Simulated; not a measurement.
# Barriers and T(E) in SiC/AlN/Hf, part 4 of 5

Aim: where the metal's Fermi level sits in the semiconductor's gap in SiC/AlN/Hf, and what the stack passes. The semiconductor is SiC zinc blende(111), undoped, with its far face capped by hydrogen, and the metal is Hf hcp(0001), with AlN wurtzite(0001) between them (whole bilayers). After relaxation the nearest pair at the metal is Hf–Al at 3.08 Å, at a slant. The common net has a side of 3.13 Å, which strains the semiconductor by +1.1 %, the layer between by +0.0 % and the metal by -2.2 %, against typed lattice constants near PBE's. The first steps treat the bulk crystals alone.

PBE DFT, plane waves, PAW files (the session's first sound run).

So far, channels of the lower lead: step 5 (the contact's transmission, atomic planes in the barrier 4 …) 0.0278.

## Step 6: T(E) from the semiconductor into the metal, atomic planes in the barrier 8, gap between the electrodes 12.61 Å

Level of this step: PBE DFT, plane waves, PAW files; ballistic transmission by layer matching between semi-infinite leads.

System of this step: SiC/AlN/Hf. The cell holds 35 atoms: 7 C, 7 Si, 4 N, 4 Al, 12 Hf and 1 H. Its edges and angles: a = 3.130 Å, b = 3.130 Å, c = 71.766 Å, α = 90.0°, β = 90.0°, γ = 120.0°. Regions: left electrode, 14 atoms (7 C and 7 Si); barrier, 8 atoms (4 N and 4 Al); right electrode, 12 atoms (12 Hf). Vacuum lies along c.

A thicker layer between them.

input.yaml reads:

```yaml
crystal:
  lattice:
    - [3.13, 0.0, 0.0]
    - [-1.565, 2.7106595138, 0.0]
    - [0.0, 0.0, 71.765825443]
  atoms:
    - { symbol: C, position: [0.66666667, 0.33333333, 0.1128670917] }
    - { symbol: Si, position: [0.0, 0.0, 0.1215818682] }
    - { symbol: C, position: [0.0, 0.0, 0.1480294622] }
    - { symbol: Si, position: [0.33333333, 0.66666667, 0.1567442387] }
    - { symbol: C, position: [0.33333333, 0.66666667, 0.1831918327] }
    - { symbol: Si, position: [0.66666667, 0.33333333, 0.1919066092] }
    - { symbol: C, position: [0.66666667, 0.33333333, 0.2183542033] }
    - { symbol: Si, position: [0.0, 0.0, 0.2270689797] }
    - { symbol: C, position: [0.0, 0.0, 0.2535165738] }
    - { symbol: Si, position: [0.33333333, 0.66666667, 0.2622313502] }
    - { symbol: C, position: [0.33333333, 0.66666667, 0.2886789443] }
    - { symbol: Si, position: [0.66666667, 0.33333333, 0.2973937208] }
    - { symbol: C, position: [0.66666667, 0.33333333, 0.3240830832] }
    - { symbol: Si, position: [0.0, 0.0, 0.3320702661] }
    - { symbol: "N", position: [0.0, 0.0, 0.3573933458] }
    - { symbol: Al, position: [0.33333333, 0.66666667, 0.3665891738] }
    - { symbol: "N", position: [0.33333333, 0.66666667, 0.3926737676] }
    - { symbol: Al, position: [0.0, 0.0, 0.4019128203] }
    - { symbol: "N", position: [0.0, 0.0, 0.4280056753] }
    - { symbol: Al, position: [0.33333333, 0.66666667, 0.4372224561] }
    - { symbol: "N", position: [0.33333333, 0.66666667, 0.4633247329] }
    - { symbol: Al, position: [0.0, 0.0, 0.4729519538] }
    - { symbol: Hf, position: [0.33333333, 0.66666667, 0.5077397458] }
    - { symbol: Hf, position: [0.0, 0.0, 0.5426301736] }
    - { symbol: Hf, position: [0.33333333, 0.66666667, 0.5790216291] }
    - { symbol: Hf, position: [0.0, 0.0, 0.6149592857] }
    - { symbol: Hf, position: [0.33333333, 0.66666667, 0.6508969422] }
    - { symbol: Hf, position: [0.0, 0.0, 0.6868345988] }
    - { symbol: Hf, position: [0.33333333, 0.66666667, 0.7227722553] }
    - { symbol: Hf, position: [0.0, 0.0, 0.7587099119] }
    - { symbol: Hf, position: [0.33333333, 0.66666667, 0.7946475684] }
    - { symbol: Hf, position: [0.0, 0.0, 0.830585225] }
    - { symbol: Hf, position: [0.33333333, 0.66666667, 0.8665228815] }
    - { symbol: Hf, position: [0.0, 0.0, 0.9024605381] }
    - { symbol: H, position: [0.66666667, 0.33333333, 0.0975394619] }
kpoints:
  mp_grid: { grid: [12, 12, 1] }
scf:
  occupations: { method: fermi_dirac, width: 0.1 }
  max_iter: 150
hamiltonian:
  xc: pbe
efield:
  axis: 3
  dipole_correction: true
output:
  transmission:
    kmesh: [18, 18]
    e_range: [-2.5, 2.5]
    de: 0.05
    leads: [[5, 7], [28, 30]]
  dos: { projected: true, e_range: [-6, 5], de: 0.05 }
  write_potential: true
  write_density: true
  volumetric_format: npy
```

The run is started by

```
dft run input.yaml --threads 4 --pin off --max-ram 10240MiB --backend cpu --events-out ev --progress --plain --runs-dir out
```

Numbers of over 12 decimals in the logs are rounded to 6 here.

The program printed:

```text
[...]
Crystal: 35 atoms, lattice volume = 608.887 Å³
Basis set: ecut = 420 eV, 11795 PW (Γ)
Bands: 241, of which v1, the nominal top of the filled ones, is band 201 counted from 1 (200 counted from 0)
Symmetry: 6 space group operations
[...]
k-points: 19 of 144 (time reversal used)
[...]
SCF iter   1: F=—  HF=-198578.701759 eV  |F-HF|=—  |Δ(HF+E_count)|=         —  Δρ=1.11e-2  dr2=2.72e2  ethr=1.77e-3  p=-0.019 e·Å  D=-5.71e-3 V/Å  ΔV_dip=0.41 eV  dr2_dipole=1.96e2  V_vac-E_F(+/−)=4.51/4.21 eV  ⟨swp⟩=6.5  Hψ=18295  notcnv=0  defer=122
[...]
SCF iter  16: F=-198577.708981 eV  HF=-198577.708981 eV  |F-HF|=1.46e-8  |Δ(HF+E_count)|=   2.96e-8  Δρ=1.42e-6  dr2=3.53e-8  ethr=2.49e-11  p=-0.074 e·Å  D=-2.19e-2 V/Å  ΔV_dip=1.57 eV  dr2_dipole=9.51e-10  V_vac-E_F(+/−)=4.25/2.80 eV  ⟨swp⟩=17.1  Hψ=18489  notcnv=0
[...]
SCF 1 converged in 16 iterations: F = -198577.708981 eV  dr2 = 3.53e-8
[...]
transmission: 220 of 2183 steps passed
transmission: 440 of 2183 steps passed
[...]
transmission: 2183 of 2183 steps passed
[...]
SCF converged after 16 iterations
Free energy (F): -198577.708981 eV
[...]
Internal energy: -198577.304185 eV  (E = F + TS)
E sigma→0 (E₀):  -198577.506583 eV
Entropy (-TS):   -0.404796 eV (-11.566 meV/atom)
Fermi energy:    12.198503 eV
Dipole field:    D = -0.021893 V/Å  (p = -0.073667 e·Å, saw-weighted, corrected)
Work function:   Φ+ = 4.2470 eV (in doubt: plateau slope 8.1e-1 eV/Å)   Φ− = 2.8014 eV (in doubt: plateau slope 1.2e-2 eV/Å)
[...]
--- Band table (eV; the first three rows and the last of 19) ---
  k-point 0: bands = [... 197 lower, 12.8057, 13.0336, 13.1960, 13.2809, 13.3727, 13.3727, 13.3760, 13.3760, ... 36 higher]
  k-point 1: bands = [... 197 lower, 12.7936, 12.8962, 12.9149, 12.9834, 13.1310, 13.1604, 13.2778, 13.2940, ... 36 higher]
  k-point 2: bands = [... 197 lower, 12.3354, 12.3968, 12.4707, 12.5488, 12.6944, 12.8238, 12.8789, 13.0783, ... 36 higher]
  k-point 18: bands = [... 197 lower, 11.0928, 11.2113, 11.2368, 11.8422, 12.0839, 12.0949, 12.1380, 12.1790, ... 36 higher]
--- Transmission ---
  basis      : 73 plane waves across, 59 finite elements along
  points     : 37, standing for a mesh of 18 x 18
[...]
channels       : 2.777778e-2 a spin
[...]
slowest decay  : 0.0758 /Å at (0.4444, 0.0556)
[...]
channels       : 6.481481e-1 a spin
[...]
slowest decay  : 0.0454 /Å at (0.3333, 0.1667)
  junction   : crystal 0 to crystal 1, 16.93 to 48.70 Å
    transmission   : 0.000000e0 a spin
[...]
```

Wall time 6.9 min (4 threads of Arm Neoverse V1, shared host); peak memory 4.8 GiB; 27 min of CPU time.

Numbers from this step:

- free energy: -198577.7090 eV
- Fermi energy: 12.20 eV
- potential step in the lower lead: 125.9 meV

One spin. Table of transmission, zone mean by energy, zero at the Fermi level:

```csv
energy (eV),"transmission, zone mean"
-2.400,5.5e-5
-2.200,1.6e-5
-2.000,2.2e-6
-1.800,0
-1.600,0
-1.400,0
-1.200,0
-1.000,0
-0.800,0
-0.600,0
-0.400,0
-0.200,0
0.000,0
0.200,0
0.400,0
0.600,9.3e-6
0.800,2.8e-4
1.000,7.0e-4
1.200,2.5e-4
1.400,2.7e-4
1.600,6.3e-4
1.800,0.00416
2.000,0.0370
2.200,0.0974
2.400,0.125
```

One spin. Open channels, zone mean against energy, zero at the Fermi level:

```csv
energy (eV),lower lead,upper lead
-2.50,0.991,0.648
-2.35,0.75,0.611
-2.25,0.657,0.528
-2.10,0.509,0.590
-1.95,0.435,0.515
-1.80,0.269,0.478
-1.70,0.157,0.528
-1.55,0.0401,0.590
-1.40,0,0.756
-1.30,0,0.917
-1.15,0,1.23
-1.00,0,1.34
-0.90,0,1.38
-0.75,0,1.34
-0.60,0,0.917
-0.45,0,0.389
-0.35,0,0.5
-0.20,0,0.537
-0.05,0.00926,0.667
0.00,0.0278,0.648
0.05,0.0278,0.685
0.20,0.0648,0.944
0.35,0.120,1.23
0.45,0.120,1.34
0.60,0.176,1.32
0.75,0.213,1.16
0.90,0.231,1.27
1.00,0.306,1.10
1.15,0.306,1.09
1.30,0.343,0.765
1.40,0.398,0.821
1.55,0.491,0.830
1.70,0.528,1.03
1.80,0.528,0.997
1.95,0.602,1.19
2.10,0.639,1.13
2.25,0.75,1.11
2.35,0.824,1.09
2.50,0.898,1.05
```

Projected DOS an atom over height of the atomic layer and energy from the Fermi level. Layers: H C Si C Si C Si C Si C Si C Si C Si N Al N Al N Al N Al Hf Hf Hf Hf Hf Hf Hf Hf Hf Hf Hf Hf; projections on atoms miss part of the total, and the computed bands can run out at the top of the range; a column is the mean of 3 neighbouring layers, the last of those left over.

Ten even steps from '0' (0.00 states/eV) to '9' (1.55 states/eV), each cell a mean:
```
000000022222
000000112322
122121223335
122221324446
101122124445
001122135446
000011027776
000000027776
000000039999
000000027889
000000024348
000000049988
000000037778
000000034443
121100025554
242300045445
242410244443
243422433332
233324531111
233335221111
222324210000
222225220000
```
Columns: height of the atomic layer (Å) from 7.94 to 63.5 (not evenly spaced); rows upwards: energy from the Fermi level (eV) from -6 to 5.05.

The semiconductor's channels close between -1.50 and -0.15 eV. In the worse lead the potential repeats within 126 meV, which the program flags as too much for a lead, so a field runs through the lead, as a polar stacking gives, or the lead is short. At one or more of this run's solves the program warned of density in the dipole ramp over its bound, where dipole, forces and levels can be off.

## Step 7: The contact's transmission, atomic planes in the barrier 12, gap between the electrodes 17.68 Å

System of this step: SiC/AlN/Hf. The cell holds 39 atoms: 7 C, 7 Si, 6 N, 6 Al, 12 Hf and 1 H. Its edges and angles: a = 3.130 Å, b = 3.130 Å, c = 76.836 Å, α = 90.0°, β = 90.0°, γ = 120.0°. Regions: left electrode, 14 atoms (7 C and 7 Si); barrier, 12 atoms (6 N and 6 Al); right electrode, 12 atoms (12 Hf). Vacuum lies along c.

A thicker layer between them.

input.yaml reads:

```yaml
crystal:
  lattice:
    - [3.13, 0.0, 0.0]
    - [-1.565, 2.7106595138, 0.0]
    - [0.0, 0.0, 76.8361502855]
  atoms:
    - { symbol: C, position: [0.66666667, 0.33333333, 0.1054191285] }
    - { symbol: Si, position: [0.0, 0.0, 0.1135588274] }
    - { symbol: C, position: [0.0, 0.0, 0.1382611766] }
    - { symbol: Si, position: [0.33333333, 0.66666667, 0.1464008755] }
    - { symbol: C, position: [0.33333333, 0.66666667, 0.1711032247] }
    - { symbol: Si, position: [0.66666667, 0.33333333, 0.1792429236] }
    - { symbol: C, position: [0.66666667, 0.33333333, 0.2039452729] }
    - { symbol: Si, position: [0.0, 0.0, 0.2120849717] }
    - { symbol: C, position: [0.0, 0.0, 0.236787321] }
    - { symbol: Si, position: [0.33333333, 0.66666667, 0.2449270199] }
    - { symbol: C, position: [0.33333333, 0.66666667, 0.2696293691] }
    - { symbol: Si, position: [0.66666667, 0.33333333, 0.277769068] }
    - { symbol: C, position: [0.66666667, 0.33333333, 0.3026972316] }
    - { symbol: Si, position: [0.0, 0.0, 0.3101573499] }
    - { symbol: "N", position: [0.0, 0.0, 0.3338093901] }
    - { symbol: Al, position: [0.33333333, 0.66666667, 0.3423983966] }
    - { symbol: "N", position: [0.33333333, 0.66666667, 0.3667616995] }
    - { symbol: Al, position: [0.0, 0.0, 0.3753910782] }
    - { symbol: "N", position: [0.0, 0.0, 0.3997620972] }
    - { symbol: Al, position: [0.33333333, 0.66666667, 0.4083706738] }
    - { symbol: "N", position: [0.33333333, 0.66666667, 0.4327504928] }
    - { symbol: Al, position: [0.0, 0.0, 0.4413798716] }
    - { symbol: "N", position: [0.0, 0.0, 0.4657508905] }
    - { symbol: Al, position: [0.33333333, 0.66666667, 0.4743594671] }
    - { symbol: "N", position: [0.33333333, 0.66666667, 0.4987392862] }
    - { symbol: Al, position: [0.0, 0.0, 0.5077312184] }
    - { symbol: Hf, position: [0.33333333, 0.66666667, 0.5402234059] }
    - { symbol: Hf, position: [0.0, 0.0, 0.5728114566] }
    - { symbol: Hf, position: [0.33333333, 0.66666667, 0.6068014838] }
    - { symbol: Hf, position: [0.0, 0.0, 0.6403676578] }
    - { symbol: Hf, position: [0.33333333, 0.66666667, 0.6739338318] }
    - { symbol: Hf, position: [0.0, 0.0, 0.7075000057] }
    - { symbol: Hf, position: [0.33333333, 0.66666667, 0.7410661797] }
    - { symbol: Hf, position: [0.0, 0.0, 0.7746323536] }
    - { symbol: Hf, position: [0.33333333, 0.66666667, 0.8081985276] }
    - { symbol: Hf, position: [0.0, 0.0, 0.8417647015] }
    - { symbol: Hf, position: [0.33333333, 0.66666667, 0.8753308755] }
    - { symbol: Hf, position: [0.0, 0.0, 0.9088970494] }
    - { symbol: H, position: [0.66666667, 0.33333333, 0.0911029506] }
kpoints:
  mp_grid: { grid: [12, 12, 1] }
scf:
  occupations: { method: fermi_dirac, width: 0.1 }
  max_iter: 150
hamiltonian:
  xc: pbe
efield:
  axis: 3
  dipole_correction: true
output:
  transmission:
    kmesh: [18, 18]
    e_range: [-2.5, 2.5]
    de: 0.05
    leads: [[5, 7], [32, 34]]
  dos: { projected: true, e_range: [-6, 5], de: 0.05 }
  write_potential: true
  write_density: true
  volumetric_format: npy
```

The program printed:

```text
[...]
Crystal: 39 atoms, lattice volume = 651.906 Å³
Basis set: ecut = 420 eV, 12641 PW (Γ)
Bands: 251, of which v1, the nominal top of the filled ones, is band 209 counted from 1 (208 counted from 0)
Symmetry: 6 space group operations
[...]
k-points: 19 of 144 (time reversal used)
[...]
points     : 37, standing for a mesh of 18 x 18
[...]
channels       : 2.777778e-2 a spin
[...]
slowest decay  : 0.0767 /Å at (0.4444, 0.0556)
[...]
channels       : 6.481481e-1 a spin
[...]
slowest decay  : 0.0455 /Å at (0.3333, 0.1667)
  junction   : crystal 0 to crystal 1, 16.93 to 53.77 Å
    transmission   : 0.000000e0 a spin
[...]
[key lines of the parts left out:]
SCF converged after 19 iterations
Free energy (F): -200426.151968 eV
Fermi energy:    12.038122 eV
Dipole field:    D = -0.020017 V/Å  (p = -0.072114 e·Å, saw-weighted, corrected)
Work function:   Φ+ = 4.0871 eV (in doubt: plateau slope 1.7e0 eV/Å)   Φ− = 2.8084 eV (in doubt: plateau slope 2.7e-2 eV/Å)
```

The job ended after 8.7 min (4 threads; peak memory 5.3 GiB; 34 min of CPU time).

The semiconductor's channels close between -1.50 and -0.10 eV. In the worse lead the potential repeats within 126 meV, which the program flags as too much for a lead, so a field runs through the lead, as a polar stacking gives, or the lead is short. At one or more of this run's solves the program warned of density in the dipole ramp over its bound, where dipole, forces and levels can be off.

## Step 8: Comparing the runs

Times are for 4 threads of Arm Neoverse V1, shared host. The series side by side:

```csv
no.,gap between the electrodes (Å),potential step in the lower lead (meV),time,memory (GiB)
1,7.54,125.5,5.8 min,4.4
2,12.61,125.9,6.9 min,4.8
3,17.68,125.6,8.7 min,5.3
```

The runs together. Table of transmission, zone mean by energy, zero at the Fermi level:

```csv
energy (eV),7.54,12.61,17.68
-2.50,0.00505,7.3e-5,1.5e-6
-2.35,0.00309,4.8e-5,7.9e-7
-2.25,8.5e-4,1.8e-5,1.5e-7
-2.10,1.5e-4,3.7e-6,1.9e-8
-1.95,9.1e-6,4.7e-7,3.9e-10
-1.80,0,0,0
-1.70,0,0,0
-1.55,0,0,0
-1.40,0,0,0
-1.30,0,0,0
-1.15,0,0,0
-1.00,0,0,0
-0.90,0,0,0
-0.75,0,0,0
-0.60,0,0,0
-0.45,0,0,0
-0.35,0,0,0
-0.20,0,0,0
-0.05,0,0,0
0.00,0,0,0
0.05,0,0,0
0.20,0,0,0
0.35,0,0,0
0.45,0,0,0
0.60,0.00457,9.3e-6,2.1e-6
0.75,0.0105,9.8e-5,7.3e-6
0.80,0.0384,2.8e-4,3.0e-5
0.90,0.0283,4.2e-4,6.1e-5
1.00,0.0319,7.0e-4,1.3e-4
1.15,0.0148,5.3e-4,1.2e-4
1.30,0.00644,2.9e-4,9.5e-5
1.35,0.0206,3.3e-4,1.0e-4
1.40,0.00761,2.7e-4,4.1e-4
1.55,0.00822,4.6e-4,1.3e-4
1.70,0.0160,0.00155,1.4e-4
1.80,0.0260,0.00416,4.3e-4
1.95,0.0631,0.0456,0.00254
2.10,0.139,0.0540,0.0275
2.25,0.108,0.0974,0.0753
2.35,0.110,0.110,0.0975
2.50,0.107,0.140,0.105
```

(Continued in part 5 of 5.)

[Logs are printed without paths, hosts, clocks, repeated set-up lines and the standing remarks that a program may print on its own settings, such as how far it seeks lower states.]

[Hosts, paths, dates, database ids (printed as entryN), source tags and the programs' standing remarks are cut or masked in the printed files.]
